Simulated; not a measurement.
# I(V) of Ag(111) / 5.0 Å / 2 layers Cd(0001) / 5.0 Å / Ag(111), part 2 of 2

Aim: the current through Ag(111) / 5.0 Å / 2 layers Cd(0001) / 5.0 Å / Ag(111) against voltage, with the density solved under bias.

unnamed code; plane-wave DFT, PBE, PAW files; density and current solved under bias between two reservoirs (Landauer), atoms on ideal sites; PAW set soft_1.

So far. Step 2 (With a voltage probe of 100 meV): The biased cycles converged, and the potential of a lead differs from one period to the next by at most 44 meV, within some hundredths of an eV as wanted.

## 3. Coherent transport alone

The probe is taken away, which leaves coherent transport: elastic scattering and the film's resonances stay, the loss of phase and energy in the film goes, and states bound in the film are filled by rule, by the side they lie on.

input.yaml

```yaml
crystal:
  lattice:
    - [2.8893797293, 0.0, 0.0]
    - [-1.4446898646, 2.5022762467, 0.0]
    - [0.0, 0.0, 74.1688834672]
  atoms:
    - { symbol: Ag, position: [0.0, 0.0, 0.0943792015] }
    - { symbol: Ag, position: [0.3333333333, 0.6666666667, 0.1261872666] }
    - { symbol: Ag, position: [0.6666666667, 0.3333333333, 0.1579953316] }
    - { symbol: Ag, position: [0.0, 0.0, 0.1898033967] }
    - { symbol: Ag, position: [0.3333333333, 0.6666666667, 0.2216114617] }
    - { symbol: Ag, position: [0.6666666667, 0.3333333333, 0.2534195268] }
    - { symbol: Ag, position: [0.0, 0.0, 0.2852275918] }
    - { symbol: Ag, position: [0.3333333333, 0.6666666667, 0.3170356569] }
    - { symbol: Ag, position: [0.6666666667, 0.3333333333, 0.3488437219] }
    - { symbol: Ag, position: [0.0, 0.0, 0.380651787] }
    - { symbol: Ag, position: [0.3333333333, 0.6666666667, 0.412459852] }
    - { symbol: Cd, position: [0.6666666667, 0.3333333333, 0.4798735674] }
    - { symbol: Cd, position: [0.3333333333, 0.6666666667, 0.5201264326] }
    - { symbol: Ag, position: [0.0, 0.0, 0.587540148] }
    - { symbol: Ag, position: [0.3333333333, 0.6666666667, 0.619348213] }
    - { symbol: Ag, position: [0.6666666667, 0.3333333333, 0.6511562781] }
    - { symbol: Ag, position: [0.0, 0.0, 0.6829643431] }
    - { symbol: Ag, position: [0.3333333333, 0.6666666667, 0.7147724082] }
    - { symbol: Ag, position: [0.6666666667, 0.3333333333, 0.7465804732] }
    - { symbol: Ag, position: [0.0, 0.0, 0.7783885383] }
    - { symbol: Ag, position: [0.3333333333, 0.6666666667, 0.8101966033] }
    - { symbol: Ag, position: [0.6666666667, 0.3333333333, 0.8420046684] }
    - { symbol: Ag, position: [0.0, 0.0, 0.8738127334] }
    - { symbol: Ag, position: [0.3333333333, 0.6666666667, 0.9056207985] }
kpoints:
  mp_grid: { grid: [8, 8, 1] }
hamiltonian:
  xc: pbe
  pseudopotentials: { kind: paw, paw: { folder: soft_1 } }
scf:
  occupations: { method: fermi_dirac, width: 0.1 }
  max_iter: 80
output:
  current_voltage:
    leads: [[4, 5], [17, 18]]
    bias: [0.5]
    kmesh: [14, 14]
    de: 0.036
    electrode_ends: [10, 13]
  write_potential: true
  write_density: true
  volumetric_format: npy
```

Started as:

```console
dft run input.yaml --threads 4 --pin off --max-ram 15360MiB --backend cpu --events-out ev --progress --plain --runs-dir out
```

Numbers of over 12 decimals in the logs are rounded to 6 here.

Output:

```text
[...]
Crystal: 24 atoms, lattice volume = 536.243 Å³
Basis set: ecut = 420 eV, 10447 PW (Γ)
Bands: 275, of which v1, the nominal top of the filled ones, is band 229 counted from 1 (228 counted from 0)
Symmetry: 6 space group operations
[...]
k-points: 10 of 64 (time reversal used)
[...]
SCF iter   1: F=—  HF=-183506.021529 eV  |F-HF|=—  |Δ(HF+E_count)|=         —  Δρ=5.70e-2  dr2=4.64e1  ethr=3.10e-3  ⟨swp⟩=5.4  Hψ=8986  notcnv=0  defer=130
[...]
SCF iter  10: F=-183500.612059 eV  HF=-183500.612059 eV  |F-HF|=2.46e-8  |Δ(HF+E_count)|=   1.85e-7  Δρ=2.91e-6  dr2=3.83e-8  ethr=2.18e-11  ⟨swp⟩=14.3  Hψ=12839  notcnv=0
SCF 1 converged in 10 iterations: F = -183500.612059 eV  dr2 = 3.83e-8
[...]
bias +0 V, iteration  1: dr2 5.90e-2 eV, mean Fermi level 12.2845 eV
bias +0 V, iteration  2: dr2 2.53e-3 eV, mean Fermi level 12.2799 eV
bias +0 V, iteration  3: dr2 5.91e-4 eV, mean Fermi level 12.2834 eV
bias +0 V, iteration  4: dr2 1.43e-5 eV, mean Fermi level 12.2831 eV
bias +0 V, iteration  5: dr2 1.09e-6 eV, mean Fermi level 12.2834 eV
bias +0 V, iteration  6: dr2 1.03e-7 eV, mean Fermi level 12.2836 eV
bias +0 V, iteration  7: dr2 1.03e-8 eV, mean Fermi level 12.2837 eV
bias +0.5 V, iteration  1: dr2 1.01e2 eV, mean Fermi level 12.3083 eV
bias +0.5 V, iteration  2: dr2 1.42e1 eV, mean Fermi level 12.2839 eV
bias +0.5 V, iteration  3: dr2 4.15e-1 eV, mean Fermi level 12.2842 eV
bias +0.5 V, iteration  4: dr2 1.95e-3 eV, mean Fermi level 12.2833 eV
bias +0.5 V, iteration  5: dr2 1.36e-4 eV, mean Fermi level 12.2828 eV
bias +0.5 V, iteration  6: dr2 4.55e-5 eV, mean Fermi level 12.2828 eV
bias +0.5 V, iteration  7: dr2 5.08e-6 eV, mean Fermi level 12.2827 eV
bias +0.5 V, iteration  8: dr2 2.94e-7 eV, mean Fermi level 12.2827 eV
bias +0.5 V, iteration  9: dr2 2.98e-8 eV, mean Fermi level 12.2827 eV
transmission: 100 of 936 steps passed
transmission: 194 of 936 steps passed
[...]
transmission: 936 of 936 steps passed
[...]
SCF converged after 10 iterations
Free energy (F): -183500.612059 eV
[...]
Internal energy: -183500.340731 eV  (E = F + TS)
E sigma→0 (E₀):  -183500.476395 eV
Entropy (-TS):   -0.271327 eV (-11.305 meV/atom)
Fermi energy:    12.276525 eV
[...]
--- Band table (eV; the first three rows and the last of 10) ---
  k-point 0: bands = [... 225 lower, 9.2330, 9.2807, 9.2807, 9.2807, 9.2807, 9.3511, 9.3511, 9.3511, ... 42 higher]
  k-point 1: bands = [... 225 lower, 9.2042, 9.2983, 9.2983, 9.3708, 9.3708, 9.6523, 9.6576, 10.2681, ... 42 higher]
  k-point 2: bands = [... 225 lower, 9.3868, 9.4113, 9.4113, 10.0004, 10.0032, 10.7260, 10.7308, 11.5405, ... 42 higher]
  k-point 9: bands = [... 225 lower, 14.6214, 14.6220, 14.7456, 14.7556, 14.7892, 14.9452, 14.9496, 15.1815, ... 42 higher]
--- Current–voltage curve ---
[...]
electrodes : end at 30.59 and 43.58 Å
  density    : 293 bands, filled at a thermal energy of 1.000e-1 eV; current at 300 K
[...]
At 0 V the conductance is 1.8454e-6 S, 2.5524e13 S/m².
  At 0.5 V, more electrons lie in bound states, which couple to no lead and are filled by their side, than have moved since 0 V: before a thin film that holds them the field can be low. See output.current_voltage.electrode_ends.
```

Run time: 6.1 min. Hardware: 4 threads of Arm Neoverse V1, shared host; peak memory 3.7 GiB.

Numbers from this step:

- conductance at 0 V: 2.55e13 S/m²
- conductance at 0 V per cell: 0.02382 G₀
- current at 0.5 V: 1.08e-6 A
- voltage drop at 0.5 V: 0.4830 V
- I/V at the lowest positive bias, per cell: 0.02800 G₀

Cell area 7.230 Å². Current through one cell, I against bias:

```
bias (V)  current through one cell, I (μA)
   0.000                                 0
   0.500                              1.08
```

Curves for up to five of the biases; the window between the two Fermi levels is ±V/2. The transmission per spin, zone mean by energy, zero at the mean Fermi level; read off at these points:

```csv
energy (eV),0 V,0.5 V
-0.540,-,0.0352
-0.504,-,0.0496
-0.432,-,0.0668
-0.396,-,0.0559
-0.324,-,0.0348
-0.288,0.0299,0.0303
-0.216,0.0331,0.0317
-0.180,0.0394,0.0366
-0.144,0.0439,0.0419
-0.072,0.0333,0.0334
-0.036,0.0270,0.0268
0.000,0.0226,0.0223
0.036,0.0197,0.0197
0.072,0.0181,0.0185
0.144,0.0193,0.0192
0.180,0.0219,0.0214
0.216,0.0265,0.0256
0.288,0.0451,0.0430
0.324,-,0.0532
0.396,-,0.0630
0.432,-,0.0725
0.504,-,0.0738
0.540,-,0.0591
```

The open channels of the leads at 0 V, zone mean by energy, zero at the Fermi level:

| energy (eV) | channels left | channels right |
| --- | --- | --- |
| -0.288 | 0.842 | 0.842 |
| -0.252 | 0.842 | 0.842 |
| -0.216 | 0.842 | 0.842 |
| -0.180 | 0.842 | 0.842 |
| -0.144 | 0.842 | 0.842 |
| -0.108 | 0.842 | 0.842 |
| -0.072 | 0.842 | 0.842 |
| -0.036 | 0.842 | 0.842 |
| 0.000 | 0.842 | 0.842 |
| 0.036 | 0.842 | 0.842 |
| 0.072 | 0.811 | 0.811 |
| 0.108 | 0.811 | 0.811 |
| 0.144 | 0.811 | 0.811 |
| 0.180 | 0.811 | 0.811 |
| 0.216 | 0.811 | 0.811 |
| 0.252 | 0.811 | 0.811 |
| 0.288 | 0.811 | 0.811 |

Hartree potential energy less that at 0 V, planar mean, 0.5 V against z:

z (Å), Hartree potential energy less that at 0 V, planar mean, 0.5 V (eV) and a bar from the least value:
```
      0.0     -0.003 ###############
      2.5      0.113 ######################
      5.0      0.223 ############################
      7.5      0.249 ##############################
     10.0      0.249 ##############################
     12.5      0.247 ##############################
     15.0      0.245 ##############################
     17.5      0.241 ##############################
     20.0      0.240 #############################
     22.5      0.240 #############################
     25.0      0.238 #############################
     27.5      0.243 ##############################
     30.0      0.240 #############################
     32.5      0.169 #########################
     35.0      0.009 ################
     37.5      0.021 ################
     40.0     -0.028 #############
     42.5     -0.226 #
     45.0     -0.242 #
     47.5     -0.241 #
     50.0     -0.240 #
     52.5     -0.242 
     55.0     -0.243 
     57.5     -0.245 
     60.0     -0.248 
     62.5     -0.248 
     65.0     -0.250 
     67.5     -0.251 
     70.0     -0.194 ###
     72.5     -0.081 ##########
```

The conductance at 0 V is 2.6e13 S/m², 18 % under the 3.1e13 S/m² of the last finished run.

## 4. What came out

```
conductance at 0 V, with the probe       : 3.1e13 S/m²
current density at 0.5 V, with the probe : 1.71e13 A/m²
voltage drop at 0.5 V, with the probe    : 0.482 V
```

What this shows: With the voltage probe the junction passes 1.7e13 A/m² at 0.5 V and has a conductance of 3.1e13 S/m² at 0 V. With 0.029 G0 per surface cell the junction is in the tunnelling regime. 96.5 % of the bias falls between the cuts in the two leads at 0.5 V, the rest at the reservoirs. On every other k-point the current with the probe differs by up to 22 % (at 0.5 V), so the mesh isn't converged. On every other k-point the current without the probe differs by up to 28 % (at 0.5 V), so the mesh isn't converged. With the voltage probe the current at 0.5 V is 1.14 times that of coherent transport alone, a difference no larger than the currents' own change on the half mesh. Cd(0001) is compressed by 3.0 % in plane to fit Ag(111), at its own atomic volume.

[Logs are printed without paths, hosts, clocks, repeated set-up lines and the standing remarks that a program may print on its own settings, such as how far it seeks lower states.]

[Hosts, paths, dates, database ids (printed as entryN), source tags and the programs' standing remarks are cut or masked in the printed files.]
